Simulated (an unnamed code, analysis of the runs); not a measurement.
# From contact to tunnelling in a linear As chain, part 2 of 3

How fast does the current decay across a gap in a linear As chain?

unnamed code; DFT PBEsol, plane waves, PAW; relaxation of a chain's period (the session's first sound run).

So far, conductance of the junction (G₀): step 4 (transmission between the leads, stretch of the bond -0.2 Å) 2.91; step 5 (stretch of the bond 0.3 Å) 2.76.

### 7. The open system, stretch of the bond 0.7 Å

This step: DFT PBEsol, plane waves, PAW; transmission of a junction in a chain (unnamed code).

The bond is now opened by 0.7 Å, the other bonds kept.

The cell differs from the one that the last finished run ended in (c 32.482 → 32.882 Å).

Input file input.yaml:

```yaml
crystal:
  lattice:
    - [7.5, 0.0, 0.0]
    - [0.0, 7.5, 0.0]
    - [0.0, 0.0, 32.8820397736]
  atoms:
    - { symbol: As, position: [0.5, 0.5, 0.0] }
    - { symbol: As, position: [0.5, 0.5, 0.069907984] }
    - { symbol: As, position: [0.5, 0.5, 0.139815969] }
    - { symbol: As, position: [0.5, 0.5, 0.209723953] }
    - { symbol: As, position: [0.5, 0.5, 0.279631938] }
    - { symbol: As, position: [0.5, 0.5, 0.349539922] }
    - { symbol: As, position: [0.5, 0.5, 0.419447907] }
    - { symbol: As, position: [0.5, 0.5, 0.510644109] }
    - { symbol: As, position: [0.5, 0.5, 0.580552093] }
    - { symbol: As, position: [0.5, 0.5, 0.650460078] }
    - { symbol: As, position: [0.5, 0.5, 0.720368062] }
    - { symbol: As, position: [0.5, 0.5, 0.790276047] }
    - { symbol: As, position: [0.5, 0.5, 0.860184031] }
    - { symbol: As, position: [0.5, 0.5, 0.930092016] }
kpoints:
  mp_grid: { grid: [1, 1, 4] }
scf:
  occupations: { method: fermi_dirac, width: 0.05 }
hamiltonian:
  xc: pbesol
output:
  transmission:
    e_range: [-2, 2]
    de: 0.035
    kmesh: [1, 1]
    reduced_basis: true
    leads: [[13, 0]]
  dos: { projected: true, e_range: [-4, 3] }
  write_potential: true
  write_density: true
  volumetric_format: npy
```

Run with:

```sh
$ dft run input.yaml --threads 4 --pin off --max-ram 8192MiB --backend cpu --events-out ev --progress --plain --runs-dir out
```

Elapsed: 33 s, on 4 threads of Arm Neoverse V2, shared host; peak memory 3.4 GiB; 2.1 min of CPU time.

The transmission, one spin by energy, zero at the Fermi level:

energy (eV), transmission, one spin and a bar from the least value:
```
    -2.00       0.78 
    -1.90       0.83 ##
    -1.79       0.88 ###
    -1.69       0.94 ####
    -1.58       1.00 ######
    -1.48       1.05 ########
    -1.37       1.10 #########
    -1.23       1.12 ##########
    -1.12       1.12 ##########
    -1.02       1.12 ##########
    -0.92       1.14 ##########
    -0.81       1.17 ###########
    -0.70       1.24 #############
    -0.60       1.33 ###############
    -0.49       1.45 ###################
    -0.39       1.58 ######################
    -0.28       1.71 ##########################
    -0.18       1.81 ############################
    -0.07       1.85 ##############################
    -0.01       1.86 ##############################
     0.07       1.85 ##############################
     0.17       1.81 #############################
     0.28       1.75 ###########################
     0.38       1.70 ##########################
     0.48       1.66 ########################
     0.59       1.63 ########################
     0.69       1.62 #######################
     0.80       1.62 #######################
     0.91       1.63 ########################
     1.01       1.65 ########################
     1.11       1.66 ########################
     1.22       1.67 #########################
     1.36       1.66 #########################
     1.47       1.65 ########################
     1.57       1.63 ########################
     1.68       1.61 #######################
     1.78       1.58 ######################
     1.89       1.56 ######################
     1.99       1.54 #####################
```

The conductance is 1.86 G₀, with 3 channels a spin open in the lead. The conductance is 0.67 times that of the last run that gave one. The lead's Hamiltonian steps by 51.6 meV, which the program calls too much for a lead.

### 8. Transmission, stretch of the bond 1.2 Å

The bond is now opened by 1.2 Å, the other bonds kept.

The cell differs from the one that the last finished run ended in (c 32.882 → 33.382 Å).

input.yaml, the sections that differ from step 7:

```yaml
crystal:
  lattice:
    - [7.5, 0.0, 0.0]
    - [0.0, 7.5, 0.0]
    - [0.0, 0.0, 33.3820397736]
  atoms:
    - { symbol: As, position: [0.5, 0.5, 0.0] }
    - { symbol: As, position: [0.5, 0.5, 0.068860895] }
    - { symbol: As, position: [0.5, 0.5, 0.137721789] }
    - { symbol: As, position: [0.5, 0.5, 0.206582684] }
    - { symbol: As, position: [0.5, 0.5, 0.275443579] }
    - { symbol: As, position: [0.5, 0.5, 0.344304474] }
    - { symbol: As, position: [0.5, 0.5, 0.413165368] }
    - { symbol: As, position: [0.5, 0.5, 0.517973737] }
    - { symbol: As, position: [0.5, 0.5, 0.586834632] }
    - { symbol: As, position: [0.5, 0.5, 0.655695526] }
    - { symbol: As, position: [0.5, 0.5, 0.724556421] }
    - { symbol: As, position: [0.5, 0.5, 0.793417316] }
    - { symbol: As, position: [0.5, 0.5, 0.862278211] }
    - { symbol: As, position: [0.5, 0.5, 0.931139105] }
# kpoints, scf, hamiltonian, output: as in step 7
```

Elapsed: 34 s, on 4 threads; peak memory 3.4 GiB; 2.1 min of CPU time.

The conductance is 0.749 G₀, with 3 channels a spin open in the lead. The conductance is 0.40 times that of the last run that gave one. The lead's Hamiltonian steps by 68.0 meV, which the program calls too much for a lead.

### 9. Transmission between the leads, stretch of the bond 1.8 Å

The bond is now opened by 1.8 Å, the other bonds kept.

The cell differs from the one that the last finished run ended in (c 33.382 → 33.982 Å).

Input file input.yaml:

```yaml
crystal:
  lattice:
    - [7.5, 0.0, 0.0]
    - [0.0, 7.5, 0.0]
    - [0.0, 0.0, 33.9820397736]
  atoms:
    - { symbol: As, position: [0.5, 0.5, 0.0] }
    - { symbol: As, position: [0.5, 0.5, 0.06764506] }
    - { symbol: As, position: [0.5, 0.5, 0.13529012] }
    - { symbol: As, position: [0.5, 0.5, 0.202935181] }
    - { symbol: As, position: [0.5, 0.5, 0.270580241] }
    - { symbol: As, position: [0.5, 0.5, 0.338225301] }
    - { symbol: As, position: [0.5, 0.5, 0.405870361] }
    - { symbol: As, position: [0.5, 0.5, 0.526484579] }
    - { symbol: As, position: [0.5, 0.5, 0.594129639] }
    - { symbol: As, position: [0.5, 0.5, 0.661774699] }
    - { symbol: As, position: [0.5, 0.5, 0.729419759] }
    - { symbol: As, position: [0.5, 0.5, 0.797064819] }
    - { symbol: As, position: [0.5, 0.5, 0.86470988] }
    - { symbol: As, position: [0.5, 0.5, 0.93235494] }
kpoints:
  mp_grid: { grid: [1, 1, 4] }
scf:
  occupations: { method: fermi_dirac, width: 0.05 }
hamiltonian:
  xc: pbesol
output:
  transmission:
    e_range: [-2, 2]
    de: 0.035
    kmesh: [1, 1]
    reduced_basis: true
    leads: [[13, 0]]
  dos: { projected: true, e_range: [-4, 3] }
  write_potential: true
  write_density: true
  volumetric_format: npy
  elf: true
```

The job ended after 35 s (4 threads; peak memory 3.5 GiB; 2.2 min of CPU time).

Transmission, one spin against energy, zero at the Fermi level:

energy (eV), transmission, one spin and a bar from the least value:
```
   -2.000      0.059 
   -1.790      0.065 #
   -1.615      0.072 ##
   -1.405      0.081 ####
   -1.195      0.088 #####
   -0.985      0.094 ######
   -0.810      0.100 #######
   -0.600      0.114 #########
   -0.390      0.139 #############
   -0.215      0.167 ##################
   -0.005      0.191 ######################
    0.205      0.191 ######################
    0.415      0.186 #####################
    0.590      0.187 #####################
    0.800      0.194 #######################
    1.010      0.206 #########################
    1.185      0.217 ##########################
    1.395      0.227 ############################
    1.605      0.233 #############################
    1.815      0.239 ##############################
```

The conductance is 0.190 G₀, with 3 channels a spin open in the lead. The conductance is 0.25 times that of the last run that gave one. The lead's Hamiltonian steps by 72.1 meV, which the program calls too much for a lead.

### 10. Conductance and thermopower from T(E)

This step: Landauer integrals over the computed T(E), interpolated linearly between its energies (analysis of the runs above).

Numbers from this step:

| Item | Value |
| --- | --- |
| conductance at 300 K, interpolated from T(E) | 0.1904 G₀ |
| thermopower at 300 K | -1.871 μV/K |
| Lorenz number over L0 | 0.9889 |

T(E) held rigid; rough near sharp steps of T(E). The conductance at 300 K by shift of the leads' level:

| shift of the leads' level (eV) | conductance at 300 K (G₀) |
| --- | --- |
| -1.65 | 0.0705 |
| -1.55 | 0.0747 |
| -1.45 | 0.0790 |
| -1.40 | 0.0812 |
| -1.30 | 0.0849 |
| -1.20 | 0.0879 |
| -1.10 | 0.0905 |
| -1.05 | 0.0918 |
| -0.95 | 0.0947 |
| -0.85 | 0.0986 |
| -0.75 | 0.104 |
| -0.65 | 0.110 |
| -0.60 | 0.115 |
| -0.50 | 0.125 |
| -0.40 | 0.138 |
| -0.30 | 0.153 |
| -0.20 | 0.169 |
| -0.15 | 0.177 |
| -0.05 | 0.187 |
| 0.05 | 0.192 |
| 0.15 | 0.192 |
| 0.20 | 0.191 |
| 0.30 | 0.189 |
| 0.40 | 0.187 |
| 0.50 | 0.186 |
| 0.60 | 0.187 |
| 0.65 | 0.189 |
| 0.75 | 0.192 |
| 0.85 | 0.197 |
| 0.95 | 0.203 |
| 1.05 | 0.209 |
| 1.10 | 0.212 |
| 1.20 | 0.218 |
| 1.30 | 0.223 |
| 1.40 | 0.227 |
| 1.45 | 0.229 |
| 1.55 | 0.232 |
| 1.65 | 0.234 |

T(E) held rigid; rough near sharp steps of T(E). Table of thermopower at 300 K by shift of the leads' level:

| shift of the leads' level (eV) | thermopower at 300 K (μV/K) |
| --- | --- |
| -1.65 | -4.08 |
| -1.55 | -4.24 |
| -1.40 | -3.70 |
| -1.30 | -2.90 |
| -1.20 | -2.25 |
| -1.10 | -2.06 |
| -0.95 | -2.60 |
| -0.85 | -3.29 |
| -0.75 | -4.15 |
| -0.65 | -5.17 |
| -0.50 | -6.83 |
| -0.40 | -7.65 |
| -0.30 | -7.66 |
| -0.15 | -5.49 |
| -0.05 | -3.06 |
| 0.05 | -0.832 |
| 0.15 | 0.556 |
| 0.30 | 0.940 |
| 0.40 | 0.499 |
| 0.50 | -0.142 |
| 0.65 | -1.10 |
| 0.75 | -1.63 |
| 0.85 | -2.00 |
| 0.95 | -2.19 |
| 1.10 | -2.10 |
| 1.20 | -1.84 |
| 1.30 | -1.50 |
| 1.40 | -1.17 |
| 1.55 | -0.878 |
| 1.65 | -0.857 |

The two levels move by half the bias each and T(E) is held rigid. Current from the zero-bias T(E) against bias:

| bias (V) | current from the zero-bias T(E) (μA) |
| --- | --- |
| 0.000 | 0 |
| 0.100 | 1.47 |
| 0.200 | 2.94 |
| 0.300 | 4.38 |
| 0.400 | 5.79 |
| 0.500 | 7.17 |
| 0.600 | 8.51 |
| 0.700 | 9.82 |
| 0.800 | 11.1 |
| 0.900 | 12.3 |
| 1.000 | 13.6 |
| 1.100 | 14.7 |
| 1.200 | 15.9 |
| 1.300 | 17.1 |
| 1.400 | 18.2 |
| 1.500 | 19.4 |
| 1.600 | 20.5 |
| 1.700 | 21.7 |
| 1.800 | 22.8 |
| 1.900 | 24.0 |
| 2.000 | 25.1 |

The thermopower is -1.87 μV/K. The Lorenz ratio is 0.99, where the Wiedemann-Franz law gives 1. Moving the level by up to 0.1 eV either way gives -4.3 to -0.013 μV/K.

### 11. Transmission between the leads, stretch of the bond 2.5 Å

This step: DFT PBEsol, plane waves, PAW; transmission of a junction in a chain (unnamed code).

The bond is now opened by 2.5 Å, the other bonds kept.

The cell differs from the one that the last finished run ended in (c 33.982 → 34.682 Å).

Input file input.yaml:

```yaml
crystal:
  lattice:
    - [7.5, 0.0, 0.0]
    - [0.0, 7.5, 0.0]
    - [0.0, 0.0, 34.6820397736]
  atoms:
    - { symbol: As, position: [0.5, 0.5, 0.0] }
    - { symbol: As, position: [0.5, 0.5, 0.066279756] }
    - { symbol: As, position: [0.5, 0.5, 0.132559512] }
    - { symbol: As, position: [0.5, 0.5, 0.198839267] }
    - { symbol: As, position: [0.5, 0.5, 0.265119023] }
    - { symbol: As, position: [0.5, 0.5, 0.331398779] }
    - { symbol: As, position: [0.5, 0.5, 0.397678535] }
    - { symbol: As, position: [0.5, 0.5, 0.536041709] }
    - { symbol: As, position: [0.5, 0.5, 0.602321465] }
    - { symbol: As, position: [0.5, 0.5, 0.668601221] }
    - { symbol: As, position: [0.5, 0.5, 0.734880977] }
    - { symbol: As, position: [0.5, 0.5, 0.801160733] }
    - { symbol: As, position: [0.5, 0.5, 0.867440488] }
    - { symbol: As, position: [0.5, 0.5, 0.933720244] }
kpoints:
  mp_grid: { grid: [1, 1, 4] }
scf:
  occupations: { method: fermi_dirac, width: 0.05 }
hamiltonian:
  xc: pbesol
output:
  transmission:
    e_range: [-2, 2]
    de: 0.035
    kmesh: [1, 1]
    reduced_basis: true
    leads: [[13, 0]]
  dos: { projected: true, e_range: [-4, 3] }
  write_potential: true
  write_density: true
  volumetric_format: npy
```

The job ended after 35 s (4 threads; peak memory 3.5 GiB).

The conductance is 0.0342 G₀, with 3 channels a spin open in the lead. The conductance is 0.18 times that of the last run that gave one. The lead's Hamiltonian steps by 73.1 meV, which the program calls too much for a lead. The largest term of the program's error estimate is 6 %.

### 12. Transmission between the leads, stretch of the bond 3.3 Å

The bond is now opened by 3.3 Å, the other bonds kept.

The cell differs from the one that the last finished run ended in (c 34.682 → 35.482 Å).

input.yaml, the sections that differ from step 11:

```yaml
crystal:
  lattice:
    - [7.5, 0.0, 0.0]
    - [0.0, 7.5, 0.0]
    - [0.0, 0.0, 35.4820397736]
  atoms:
    - { symbol: As, position: [0.5, 0.5, 0.0] }
    - { symbol: As, position: [0.5, 0.5, 0.064785371] }
    - { symbol: As, position: [0.5, 0.5, 0.129570743] }
    - { symbol: As, position: [0.5, 0.5, 0.194356114] }
    - { symbol: As, position: [0.5, 0.5, 0.259141486] }
    - { symbol: As, position: [0.5, 0.5, 0.323926857] }
    - { symbol: As, position: [0.5, 0.5, 0.388712229] }
    - { symbol: As, position: [0.5, 0.5, 0.5465024] }
    - { symbol: As, position: [0.5, 0.5, 0.611287771] }
    - { symbol: As, position: [0.5, 0.5, 0.676073143] }
    - { symbol: As, position: [0.5, 0.5, 0.740858514] }
    - { symbol: As, position: [0.5, 0.5, 0.805643886] }
    - { symbol: As, position: [0.5, 0.5, 0.870429257] }
    - { symbol: As, position: [0.5, 0.5, 0.935214629] }
# kpoints, scf, hamiltonian, output: as in step 11
```

Elapsed: 35 s, on 4 threads; peak memory 3.6 GiB.

The conductance is 0.00475 G₀, with 3 channels a spin open in the lead. The conductance is 0.14 times that of the last run that gave one. The lead's Hamiltonian steps by 73.2 meV, which the program calls too much for a lead. The largest term of the program's error estimate is 10 %.

### 13. The open system, stretch of the bond 4.2 Å

The bond is now opened by 4.2 Å, the other bonds kept.

The cell differs from the one that the last finished run ended in (c 35.482 → 36.382 Å).

input.yaml, the sections that differ from step 12:

```yaml
crystal:
  lattice:
    - [7.5, 0.0, 0.0]
    - [0.0, 7.5, 0.0]
    - [0.0, 0.0, 36.3820397736]
  atoms:
    - { symbol: As, position: [0.5, 0.5, 0.0] }
    - { symbol: As, position: [0.5, 0.5, 0.063182745] }
    - { symbol: As, position: [0.5, 0.5, 0.126365489] }
    - { symbol: As, position: [0.5, 0.5, 0.189548234] }
    - { symbol: As, position: [0.5, 0.5, 0.252730978] }
    - { symbol: As, position: [0.5, 0.5, 0.315913723] }
    - { symbol: As, position: [0.5, 0.5, 0.379096468] }
    - { symbol: As, position: [0.5, 0.5, 0.557720788] }
    - { symbol: As, position: [0.5, 0.5, 0.620903532] }
    - { symbol: As, position: [0.5, 0.5, 0.684086277] }
    - { symbol: As, position: [0.5, 0.5, 0.747269022] }
    - { symbol: As, position: [0.5, 0.5, 0.810451766] }
    - { symbol: As, position: [0.5, 0.5, 0.873634511] }
    - { symbol: As, position: [0.5, 0.5, 0.936817255] }
# kpoints, scf, hamiltonian, output: as in step 12
```

Wall time 37 s (4 threads); peak memory 3.7 GiB; 2.3 min of CPU time.

Table of transmission, one spin by energy, zero at the Fermi level:

| energy (eV) | transmission, one spin |
| --- | --- |
| -2.000 | 7.2e-5 |
| -1.895 | 7.9e-5 |
| -1.790 | 8.7e-5 |
| -1.685 | 9.6e-5 |
| -1.615 | 1.0e-4 |
| -1.510 | 1.1e-4 |
| -1.405 | 1.2e-4 |
| -1.300 | 1.4e-4 |
| -1.195 | 1.5e-4 |
| -1.090 | 1.7e-4 |
| -0.985 | 1.8e-4 |
| -0.915 | 1.9e-4 |
| -0.810 | 2.2e-4 |
| -0.705 | 2.4e-4 |
| -0.600 | 2.7e-4 |
| -0.495 | 3.0e-4 |
| -0.390 | 3.4e-4 |
| -0.285 | 3.9e-4 |
| -0.215 | 4.2e-4 |
| -0.110 | 4.8e-4 |
| -0.005 | 5.3e-4 |
| 0.100 | 5.8e-4 |
| 0.205 | 6.3e-4 |
| 0.310 | 6.8e-4 |
| 0.415 | 7.3e-4 |
| 0.485 | 7.7e-4 |
| 0.590 | 8.5e-4 |
| 0.695 | 9.3e-4 |
| 0.800 | 0.00102 |
| 0.905 | 0.00112 |
| 1.010 | 0.00124 |
| 1.115 | 0.00137 |
| 1.185 | 0.00146 |
| 1.290 | 0.00162 |
| 1.395 | 0.00180 |
| 1.500 | 0.00200 |
| 1.605 | 0.00223 |
| 1.710 | 0.00250 |
| 1.815 | 0.00281 |
| 1.885 | 0.00305 |

The conductance is 5.3e-4 G₀, with 3 channels a spin open in the lead. The conductance is 0.11 times that of the last run that gave one. The lead's Hamiltonian steps by 73.3 meV, which the program calls too much for a lead. The largest term of the program's error estimate is 13 %.

### 14. Comparing the runs

Times are for 4 threads of Arm Neoverse V2, shared host. Results by setting:

| no. | stretch of the bond (Å) | conductance at 300 K (G₀) | time | memory (GiB) |
| --- | --- | --- | --- | --- |
| 1 | -0.2 | 2.913 | 27 s | 3.3 |
| 2 | 0.3 | 2.762 | 27 s | 3.3 |
| 3 | 0.7 | 1.856 | 33 s | 3.4 |
| 4 | 1.2 | 0.7489 | 34 s | 3.4 |
| 5 | 1.8 | 0.1905 | 35 s | 3.5 |
| 6 | 2.5 | 0.03416 | 35 s | 3.5 |
| 7 | 3.3 | 0.004745 | 35 s | 3.6 |
| 8 | 4.2 | 5.32e-4 | 37 s | 3.7 |

The runs together. The transmission by energy, zero at the Fermi level:

| energy (eV) | -0.2 | 0.3 | 1.2 | 1.8 | 3.3 | 4.2 |
| --- | --- | --- | --- | --- | --- | --- |
| -2.0000 | 2.30 | 1.76 | 0.267 | 0.0587 | 9.0e-4 | 7.2e-5 |
| -1.7550 | 2.54 | 2.06 | 0.300 | 0.0666 | 0.00108 | 9.0e-5 |
| -1.5100 | 2.65 | 2.24 | 0.342 | 0.0764 | 0.00130 | 1.1e-4 |
| -1.2650 | 2.70 | 2.32 | 0.377 | 0.0861 | 0.00157 | 1.4e-4 |
| -0.9850 | 2.74 | 2.36 | 0.390 | 0.0935 | 0.00190 | 1.8e-4 |
| -0.7400 | 2.80 | 2.46 | 0.420 | 0.104 | 0.00229 | 2.3e-4 |
| -0.4950 | 2.87 | 2.62 | 0.505 | 0.125 | 0.00289 | 3.0e-4 |
| -0.2500 | 2.91 | 2.74 | 0.655 | 0.162 | 0.00379 | 4.1e-4 |
| -0.0750 | 2.91 | 2.76 | 0.739 | 0.186 | 0.00450 | 5.0e-4 |
| -0.0400 | 2.91 | 2.76 | 0.747 | 0.189 | 0.00462 | 5.1e-4 |
| -0.0050 | 2.91 | 2.76 | 0.751 | 0.191 | 0.00474 | 5.3e-4 |
| 0.2400 | 2.90 | 2.73 | 0.715 | 0.190 | 0.00536 | 6.4e-4 |
| 0.4850 | 2.88 | 2.69 | 0.665 | 0.186 | 0.00601 | 7.7e-4 |
| 0.7650 | 2.87 | 2.67 | 0.658 | 0.193 | 0.00708 | 9.8e-4 |
| 1.0100 | 2.87 | 2.67 | 0.684 | 0.206 | 0.00836 | 0.00124 |
| 1.2550 | 2.87 | 2.67 | 0.709 | 0.221 | 0.00993 | 0.00157 |
| 1.5000 | 2.86 | 2.66 | 0.709 | 0.230 | 0.0118 | 0.00200 |
| 1.7450 | 2.85 | 2.63 | 0.694 | 0.237 | 0.0140 | 0.00260 |

### 15. Fit

This step: exponential fit of the tunnelling conductance (analysis of the runs above).

A straight line through the logarithm tests for exponential decay.

Conductance of the junction against stretch of one bond:

| stretch of one bond (Å) | conductance of the junction (G₀) |
| --- | --- |
| 1.800 | 0.190 |
| 2.500 | 0.0342 |
| 3.300 | 0.00475 |
| 4.200 | 5.3e-4 |

(Continued in part 3 of 3.)

[Logs are printed without paths, hosts, clocks, repeated set-up lines and the standing remarks that a program may print on its own settings, such as how far it seeks lower states.]

[Hosts, paths, dates, database ids (printed as entryN), source tags and the programs' standing remarks are cut or masked in the printed files.]
